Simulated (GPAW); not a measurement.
# Work function of 1T-MnCl2 monolayer at several levels

Aim: the work function of both faces of 1T-MnCl2 monolayer, and its spread over functionals and bases. Where a layer proves gapped, the work function hangs on where the smearing puts the Fermi level, and the band edges take its place.

Program: GPAW 26.7.0. Level of theory: GPAW, PAW setups; layer in a repeated cell with vacuum, relaxation of atoms and in-plane cell, in the first sound run; inputs show where later runs differ. Results are calculated unless marked as measured.

Report form: the programs' logs are mostly left out.

**1. Starting point**

The cell holds 3 atoms: 2 Cl and 1 Mn. Cell: a = 3.720 Å, b = 3.720 Å, c = 15.959 Å, α = 90.0°, β = 90.0°, γ = 120.0°. Vacuum lies along c.

**2. Relaxing the atoms**

The atoms are relaxed first, since the surface dipole, and with it the work function, follows the positions of the outer layers.

The input, run.py:

```python
import json
import numpy as np
from ase import Atoms
from ase.filters import FrechetCellFilter
from ase.optimize import BFGS
from gpaw import GPAW, PW

slab = Atoms(
    ['Cl', 'Mn', 'Cl'],
    positions=[
        [1.86000, 1.07387, 7.00000],
        [0.00000, 0.00000, 7.97937],
        [-0.00000, 2.14774, 8.95873]],
    cell=[[3.72, 0.0, 0.0], [-1.86, 3.22161, 0.0], [0.0, 0.0, 15.9587]],
    pbc=[True, True, True],
    magmoms=[0.0, 4.0, 0.0])

slab.calc = GPAW(mode=PW(600), xc='PBE', kpts={'size': (9, 9, 1), 'gamma': True},
                 occupations={'name': 'fermi-dirac', 'width': 0.05}, nbands='160%',
                 convergence={'density': 1e-05}, maxiter=200,
                 symmetry={'tolerance': 1e-3}, txt='slab.txt')
result = {}
# The in-plane cell is free; stress needs a cell that repeats along all three vectors
path = []
opt = BFGS(FrechetCellFilter(slab, mask=[1, 1, 0, 0, 0, 1]), maxstep=0.2)
opt.attach(lambda: path.append((slab.get_potential_energy(), slab.positions.tolist(), slab.get_forces().tolist())))
result['relaxed'] = bool(opt.run(fmax=0.02, steps=45))
result['path'] = path
result['cell'] = slab.cell.tolist()
print('in-plane lattice', slab.cell.cellpar().round(4)[[0, 1, 5]])
energy = slab.get_potential_energy()
fermi = slab.calc.get_fermi_level()
v = slab.calc.get_electrostatic_potential().mean((0, 1)) - fermi
n = slab.calc.get_pseudo_density().mean((0, 1))
L = slab.cell[2, 2]
z = np.arange(len(v)) * L / len(v)
low, high = slab.positions[:, 2].min(), slab.positions[:, 2].max()
below, above = np.interp([low - 4.8, high + 4.8], z, v)
slopes = [np.interp(x, z, np.gradient(v, z)) for x in (low - 4.8, high + 4.8)]
eps = np.array([[slab.calc.get_eigenvalues(k, s) for k in range(len(slab.calc.get_ibz_k_points()))]
                for s in range(slab.calc.get_number_of_spins())]) - fermi
top, bottom = eps[eps < 0].max(), eps[eps > 0].min()
dipole = slab.get_dipole_moment()[2]
print(f'energy {energy:.4f} eV, Fermi level {fermi:.4f} eV, dipole {dipole:.5f} e A')
print(f'potential 4.8 A off the faces, from the Fermi level: lower {below:.4f} eV, upper {above:.4f} eV')
print(f'slope of the potential there: lower {slopes[0]:.5f}, upper {slopes[1]:.5f} eV/A')
print(f'nearest levels on the mesh: {top:.4f} and {bottom:.4f} eV')
print('magnetic moment', round(slab.get_magnetic_moment(), 3))
result.update(energy=energy, fermi=fermi, dipole=dipole, below=below, above=above, slopes=slopes, edges=[top, bottom],
              z=z.tolist(), v=v.tolist(), n=n.tolist(), positions=slab.positions.tolist(),
              forces=slab.get_forces(apply_constraint=False).tolist(), moments=slab.get_magnetic_moments().tolist())
json.dump(result, open('result.json', 'w'))
```

Launch:

```console
> OMP_NUM_THREADS=1 OPENBLAS_NUM_THREADS=1 python run.py
```

Elapsed: 19 min, on 1 thread of Arm Neoverse V1, shared host; peak memory 0.47 GiB.

Numbers from this step:

```yaml
dipole_along_the_normal: 3.45e-4 e·Å
levels_nearest_the_fermi_level_on_the_mesh: -0.9041, 0.9064 eV from the Fermi level
site_moments: 0.06945, 4.360, 0.06945 μB
sum_of_the_site_moments: 4.499 μB
```

The electrostatic potential energy of an electron (without an applied field's), less the Fermi level, planar mean by z:

z (Å), electrostatic potential energy of an electron (without an applied field's), less the Fermi level, planar mean (eV) and a bar from the least value:
```
        0        5.4 ##############################
        1        5.4 ##############################
        2        5.4 ##############################
        3        5.4 ##############################
        4        5.4 ##############################
        5        5.2 ##############################
        6        0.2 ###################
        7       -6.3 ######
        8       -9.1 
        9       -7.1 ####
       10        0.8 #####################
       11        5.2 ##############################
       12        5.4 ##############################
       13        5.4 ##############################
       14        5.4 ##############################
       15        5.4 ##############################
```

Pseudo valence density, planar mean against z:

```tsv
z (Å)	pseudo valence density, planar mean (e/Å³)
3.5	7.6e-5
4.0	3.9e-4
4.5	0.00208
5.0	0.0114
5.5	0.0628
6.0	0.268
6.5	0.385
7.0	0.429
7.5	0.563
8.0	1.50
8.5	0.506
9.0	0.433
9.5	0.386
10.0	0.245
10.5	0.0550
11.0	0.00996
11.5	0.00183
12.0	3.5e-4
12.5	6.7e-5
```

Site moment by atom:

```tsv
atom	site moment (μB)
Cl1	0.07
Mn2	4.36
Cl3	0.07
```

The relaxation lowered the energy of the cell by 1.24 eV (energies extrapolated to zero smearing; the optimiser's log prints free energies). The largest force left on a free atom is 0.0024 eV/Å.

**3. Plane waves, PBE**

The work function is the vacuum plateau of the electrostatic potential less the Fermi level; a dipole layer lets the two faces have plateaus of their own.

This step: GPAW, PAW setups; slab in vacuum (GPAW 26.7.0).

The cell differs from the one that the last finished run ended in (c 15.959 → 16.776 Å).

Edit run.py of step 2 so:

```diff
@@ -3,4 +3,2 @@
 from ase import Atoms
-from ase.filters import FrechetCellFilter
-from ase.optimize import BFGS
 from gpaw import GPAW, PW
@@ -10,22 +8,15 @@
     positions=[
-        [1.86000, 1.07387, 7.00000],
-        [0.00000, 0.00000, 7.97937],
-        [-0.00000, 2.14774, 8.95873]],
-    cell=[[3.72, 0.0, 0.0], [-1.86, 3.22161, 0.0], [0.0, 0.0, 15.9587]],
-    pbc=[True, True, True],
+        [1.85663, 1.07193, 7.00000],
+        [-0.00000, 0.00000, 8.38794],
+        [0.00000, 2.14385, 9.77588]],
+    cell=[[3.71326, 0.0, 0.0], [-1.85663, 3.21578, 0.0], [0.0, 0.0, 16.7759]],
+    pbc=[True, True, False],
     magmoms=[0.0, 4.0, 0.0])
 
-slab.calc = GPAW(mode=PW(600), xc='PBE', kpts={'size': (9, 9, 1), 'gamma': True},
+slab.calc = GPAW(mode=PW(400), xc='PBE', kpts={'size': (9, 9, 1), 'gamma': True},
                  occupations={'name': 'fermi-dirac', 'width': 0.05}, nbands='160%',
                  convergence={'density': 1e-05}, maxiter=200,
+                 poissonsolver={'dipolelayer': 'xy'},
                  symmetry={'tolerance': 1e-3}, txt='slab.txt')
 result = {}
-# The in-plane cell is free; stress needs a cell that repeats along all three vectors
-path = []
-opt = BFGS(FrechetCellFilter(slab, mask=[1, 1, 0, 0, 0, 1]), maxstep=0.2)
-opt.attach(lambda: path.append((slab.get_potential_energy(), slab.positions.tolist(), slab.get_forces().tolist())))
-result['relaxed'] = bool(opt.run(fmax=0.02, steps=45))
-result['path'] = path
-result['cell'] = slab.cell.tolist()
-print('in-plane lattice', slab.cell.cellpar().round(4)[[0, 1, 5]])
 energy = slab.get_potential_energy()
```

It took 63 s on 1 thread; peak memory 0.23 GiB.

Numbers from this step:

- dipole along the normal: -1.83e-4 e·Å
- levels nearest the Fermi level on the mesh: -0.9026, 0.9051 eV from the Fermi level
- upper work function: 5.404 eV
- lower work function: 5.401 eV
- site moments: 0.06867, 4.359, 0.06867 μB
- upper ionisation energy: 6.307 eV
- sum of the site moments: 4.496 μB

Table of electrostatic potential energy of an electron (without an applied field's), less the Fermi level, planar mean by z:

```tsv
z (Å)	electrostatic potential energy of an electron (without an applied field's), less the Fermi level, planar mean (eV)
0.0	5.40
0.5	5.40
1.0	5.40
1.5	5.40
2.0	5.40
2.5	5.40
3.0	5.40
3.5	5.40
4.0	5.40
4.5	5.39
5.0	5.35
5.5	5.15
6.0	4.06
6.5	-1.51
7.0	-13.0
7.5	-4.93
8.0	-5.92
8.5	-8.79
9.0	-3.95
9.5	-9.09
10.0	-8.96
10.5	2.03
11.0	4.78
11.5	5.29
12.0	5.38
12.5	5.40
13.0	5.40
13.5	5.40
14.0	5.40
14.5	5.40
15.0	5.40
15.5	5.40
16.0	5.40
16.5	5.40
```

Pseudo valence density, planar mean against z:

```tsv
z (Å)	pseudo valence density, planar mean (e/Å³)
0.00	0
0.42	0
0.84	0
1.26	0
1.89	0
2.31	0
2.73	0
3.15	6.1e-6
3.56	2.4e-5
3.98	9.7e-5
4.40	3.8e-4
4.82	0.00154
5.45	0.0130
5.87	0.0548
6.29	0.202
6.71	0.394
7.13	0.409
7.55	0.398
7.97	0.660
8.60	1.20
9.02	0.406
9.44	0.439
9.86	0.382
10.28	0.320
10.69	0.109
11.11	0.0269
11.74	0.00313
12.16	7.7e-4
12.58	1.9e-4
13.00	4.8e-5
13.42	1.2e-5
13.84	3.4e-6
14.26	0
14.68	0
15.31	0
15.73	0
16.15	0
16.57	0
```

The layer is gapped, so the Fermi level lies somewhere inside the gap, set by smearing and numerics, and these work functions are no property of the material; the band edges below the vacuum level are. The potential is flat to 3.3e-5 eV/Å where it is read, so the vacuum is wide enough.

**4. Self-consistent run: xc = "RPBE"**

The same geometry under RPBE, to see how far the functional moves the levels against the vacuum.

Edit run.py of step 3 so:

```diff
@@ -15,3 +15,3 @@
 
-slab.calc = GPAW(mode=PW(400), xc='PBE', kpts={'size': (9, 9, 1), 'gamma': True},
+slab.calc = GPAW(mode=PW(400), xc='RPBE', kpts={'size': (9, 9, 1), 'gamma': True},
                  occupations={'name': 'fermi-dirac', 'width': 0.05}, nbands='160%',
```

Run time: 63 s. Hardware: 1 thread; peak memory 0.23 GiB.

Numbers from this step:

| Property | Result |
| --- | --- |
| levels nearest the Fermi level on the mesh | -0.9874, 0.9912 eV from the Fermi level |
| upper work function | 5.276 eV |
| lower work function | 5.274 eV |
| site moments | 0.06468, 4.380, 0.06468 μB |
| upper ionisation energy | 6.264 eV |
| sum of the site moments | 4.509 μB |

Electrostatic potential energy of an electron (without an applied field's), less the Fermi level, planar mean against z:

```tsv
z (Å)	electrostatic potential energy of an electron (without an applied field's), less the Fermi level, planar mean (eV)
0.0	5.27
0.5	5.27
1.0	5.27
1.5	5.27
2.0	5.27
2.5	5.27
3.0	5.27
3.5	5.27
4.0	5.27
4.5	5.26
5.0	5.22
5.5	5.02
6.0	3.93
6.5	-1.64
7.0	-13.2
7.5	-5.10
8.0	-6.11
8.5	-8.98
9.0	-4.13
9.5	-9.25
10.0	-9.10
10.5	1.90
11.0	4.65
11.5	5.16
12.0	5.25
12.5	5.27
13.0	5.28
13.5	5.28
14.0	5.28
14.5	5.28
15.0	5.28
15.5	5.28
16.0	5.28
16.5	5.28
```

Pseudo valence density, planar mean against z:

```tsv
z (Å)	pseudo valence density, planar mean (e/Å³)
0.00	0
0.63	0
1.05	0
1.68	0
2.31	0
2.94	3.7e-6
3.36	1.3e-5
3.98	1.0e-4
4.61	8.0e-4
5.24	0.00637
5.66	0.0267
6.29	0.202
6.92	0.382
7.34	0.439
7.97	0.659
8.60	1.20
9.23	0.398
9.65	0.409
10.28	0.320
10.90	0.0546
11.32	0.0129
11.95	0.00159
12.58	2.0e-4
13.21	2.6e-5
13.63	6.7e-6
14.26	0
14.89	0
15.52	0
15.94	0
16.57	0
```

Force by atom:

```tsv
atom	x (eV/Å)	y (eV/Å)	z (eV/Å)	size
Cl1	0.000	0.000	-0.227	0.227
Mn2	0.000	0.000	0.000	0.000
Cl3	0.000	0.000	0.227	0.227
```

The highest filled level lies 0.987 eV under the Fermi level, so the ionisation energy from the upper face is 5.276 + 0.987 = 6.264 eV, against 6.307 eV in the base run.

**5. Self-consistent run: xc = "LDA"**

The same geometry under LDA, to see how far the functional moves the levels against the vacuum.

Edit run.py of step 4 so:

```diff
@@ -15,3 +15,3 @@
 
-slab.calc = GPAW(mode=PW(400), xc='RPBE', kpts={'size': (9, 9, 1), 'gamma': True},
+slab.calc = GPAW(mode=PW(400), xc='LDA', kpts={'size': (9, 9, 1), 'gamma': True},
                  occupations={'name': 'fermi-dirac', 'width': 0.05}, nbands='160%',
```

Run time: 59 s. Hardware: 1 thread; peak memory 0.22 GiB.

Numbers from this step:

| Item | Value |
| --- | --- |
| levels nearest the Fermi level on the mesh | -0.6997, 0.7050 eV from the Fermi level |
| upper work function | 5.749 eV |
| lower work function | 5.746 eV |
| site moments | 0.07315, 4.314, 0.07315 μB |
| upper ionisation energy | 6.449 eV |
| sum of the site moments | 4.460 μB |

Table of electrostatic potential energy of an electron (without an applied field's), less the Fermi level, planar mean by z:

z (Å), electrostatic potential energy of an electron (without an applied field's), less the Fermi level, planar mean (eV) and a bar from the least value:
```
        0        5.7 ##############################
        1        5.7 ##############################
        2        5.7 ##############################
        3        5.7 ##############################
        4        5.7 ##############################
        5        5.7 ##############################
        6        4.4 ############################
        7      -12.6 
        8       -5.4 ############
        9       -3.5 ###############
       10       -8.6 #######
       11        5.1 #############################
       12        5.7 ##############################
       13        5.7 ##############################
       14        5.7 ##############################
       15        5.7 ##############################
       16        5.7 ##############################
```

The highest filled level lies 0.700 eV under the Fermi level, so the ionisation energy from the upper face is 5.749 + 0.700 = 6.449 eV, against 6.307 eV in the base run.

**6. Self-consistent run: xc = "vdW-DF2"**

The same geometry under vdW-DF2, to see how far the functional moves the levels against the vacuum (the van der Waals functionals take revPBE setups).

Edit run.py of step 5 so:

```diff
@@ -15,3 +15,3 @@
 
-slab.calc = GPAW(mode=PW(400), xc='LDA', kpts={'size': (9, 9, 1), 'gamma': True},
+slab.calc = GPAW(mode=PW(400), xc='vdW-DF2', kpts={'size': (9, 9, 1), 'gamma': True},
                  occupations={'name': 'fermi-dirac', 'width': 0.05}, nbands='160%',
```

Run time: 66 s. Hardware: 1 thread; peak memory 0.37 GiB.

This step gave:

| Item | Value |
| --- | --- |
| levels nearest the Fermi level on the mesh | -0.7648, 0.7715 eV from the Fermi level |
| upper work function | 5.931 eV |
| lower work function | 5.928 eV |
| site moments | 0.08299, 4.342, 0.08299 μB |
| upper ionisation energy | 6.696 eV |
| sum of the site moments | 4.508 μB |

The highest filled level lies 0.765 eV under the Fermi level, so the ionisation energy from the upper face is 5.931 + 0.765 = 6.696 eV, against 6.307 eV in the base run.

**7. OptPBE vdW: xc = "optPBE-vdW"**

The same geometry under optPBE-vdW, to see how far the functional moves the levels against the vacuum (the van der Waals functionals take revPBE setups).

Edit run.py of step 6 so:

```diff
@@ -15,3 +15,3 @@
 
-slab.calc = GPAW(mode=PW(400), xc='vdW-DF2', kpts={'size': (9, 9, 1), 'gamma': True},
+slab.calc = GPAW(mode=PW(400), xc='optPBE-vdW', kpts={'size': (9, 9, 1), 'gamma': True},
                  occupations={'name': 'fermi-dirac', 'width': 0.05}, nbands='160%',
```

Wall time 74 s (1 thread); peak memory 0.38 GiB.

This step gave:

```
levels nearest the Fermi level on the mesh : -0.8695, 0.8759 eV from the Fermi level
upper work function                        : 5.688 eV
lower work function                        : 5.685 eV
site moments                               : 0.07114, 4.363, 0.07114 μB
upper ionisation energy                    : 6.558 eV
sum of the site moments                    : 4.506 μB
```

Electrostatic potential energy of an electron (without an applied field's), less the Fermi level, planar mean against z:

```tsv
z (Å)	electrostatic potential energy of an electron (without an applied field's), less the Fermi level, planar mean (eV)
0.0	5.69
0.5	5.69
1.0	5.69
1.5	5.69
2.0	5.69
2.5	5.69
3.0	5.69
3.5	5.68
4.0	5.68
4.5	5.67
5.0	5.63
5.5	5.41
6.0	4.28
6.5	-1.32
7.0	-12.9
7.5	-4.82
8.0	-5.83
8.5	-8.68
9.0	-3.85
9.5	-8.96
10.0	-8.80
10.5	2.23
11.0	5.02
11.5	5.56
12.0	5.66
12.5	5.68
13.0	5.69
13.5	5.69
14.0	5.69
14.5	5.69
15.0	5.69
15.5	5.69
16.0	5.69
16.5	5.69
```

The highest filled level lies 0.869 eV under the Fermi level, so the ionisation energy from the upper face is 5.688 + 0.869 = 6.558 eV, against 6.307 eV in the base run.

**8. Self-consistent run: xc = "revPBE"**

The same geometry under revPBE, to see how far the functional moves the levels against the vacuum.

Edit run.py of step 7 so:

```diff
@@ -15,3 +15,3 @@
 
-slab.calc = GPAW(mode=PW(400), xc='optPBE-vdW', kpts={'size': (9, 9, 1), 'gamma': True},
+slab.calc = GPAW(mode=PW(400), xc='revPBE', kpts={'size': (9, 9, 1), 'gamma': True},
                  occupations={'name': 'fermi-dirac', 'width': 0.05}, nbands='160%',
```

Run time: 64 s. Hardware: 1 thread; peak memory 0.23 GiB.

This step gave:

```yaml
levels_nearest_the_fermi_level_on_the_mesh: -0.9707, 0.9736 eV from the Fermi level
upper_work_function: 5.279 eV
lower_work_function: 5.276 eV
site_moments: 0.06517, 4.376, 0.06517 μB
upper_ionisation_energy: 6.249 eV
```

Electrostatic potential energy of an electron (without an applied field's), less the Fermi level, planar mean against z:

z (Å), electrostatic potential energy of an electron (without an applied field's), less the Fermi level, planar mean (eV) and a bar from the least value:
```
        0        5.3 ##############################
        1        5.3 ##############################
        2        5.3 ##############################
        3        5.3 ##############################
        4        5.3 ##############################
        5        5.2 ##############################
        6        3.9 ############################
        7      -13.1 
        8       -6.1 ############
        9       -4.1 ###############
       10       -9.1 #######
       11        4.7 #############################
       12        5.3 ##############################
       13        5.3 ##############################
       14        5.3 ##############################
       15        5.3 ##############################
       16        5.3 ##############################
```

The highest filled level lies 0.971 eV under the Fermi level, so the ionisation energy from the upper face is 5.279 + 0.971 = 6.249 eV, against 6.307 eV in the base run.

**9. Real-space grid: mode = "fd"**

A real-space grid is a second complete basis, so it checks the plane-wave result.

Edit run.py of step 8 so:

```diff
@@ -3,3 +3,3 @@
 from ase import Atoms
-from gpaw import GPAW, PW
+from gpaw import GPAW
 
@@ -15,3 +15,3 @@
 
-slab.calc = GPAW(mode=PW(400), xc='revPBE', kpts={'size': (9, 9, 1), 'gamma': True},
+slab.calc = GPAW(mode='fd', h=0.18, xc='PBE', kpts={'size': (9, 9, 1), 'gamma': True},
                  occupations={'name': 'fermi-dirac', 'width': 0.05}, nbands='160%',
```

The job ended after 2.3 min (1 thread; peak memory 0.48 GiB).

Numbers from this step:

- dipole along the normal: -2.02e-4 e·Å
- levels nearest the Fermi level on the mesh: -0.9032, 0.9061 eV from the Fermi level
- upper work function: 5.408 eV
- lower work function: 5.405 eV
- site moments: 0.06953, 4.360, 0.06953 μB
- upper ionisation energy: 6.311 eV
- sum of the site moments: 4.499 μB

Electrostatic potential energy of an electron (without an applied field's), less the Fermi level, planar mean against z:

```tsv
z (Å)	electrostatic potential energy of an electron (without an applied field's), less the Fermi level, planar mean (eV)
0	5.41
1	5.40
2	5.40
3	5.40
4	5.40
5	5.36
6	4.07
7	-13.0
8	-5.92
9	-3.95
10	-8.95
11	4.78
12	5.39
13	5.41
14	5.41
15	5.41
16	5.41
```

The highest filled level lies 0.903 eV under the Fermi level, so the ionisation energy from the upper face is 5.408 + 0.903 = 6.311 eV, against 6.307 eV in the base run.

[end of part 1 of 2]

[Logs are printed without paths, hosts, clocks, repeated set-up lines and the standing remarks that a program may print on its own settings, such as how far it seeks lower states.]

[Hosts, paths, dates, database ids (printed as entryN), source tags and the programs' standing remarks are cut or masked in the printed files.]
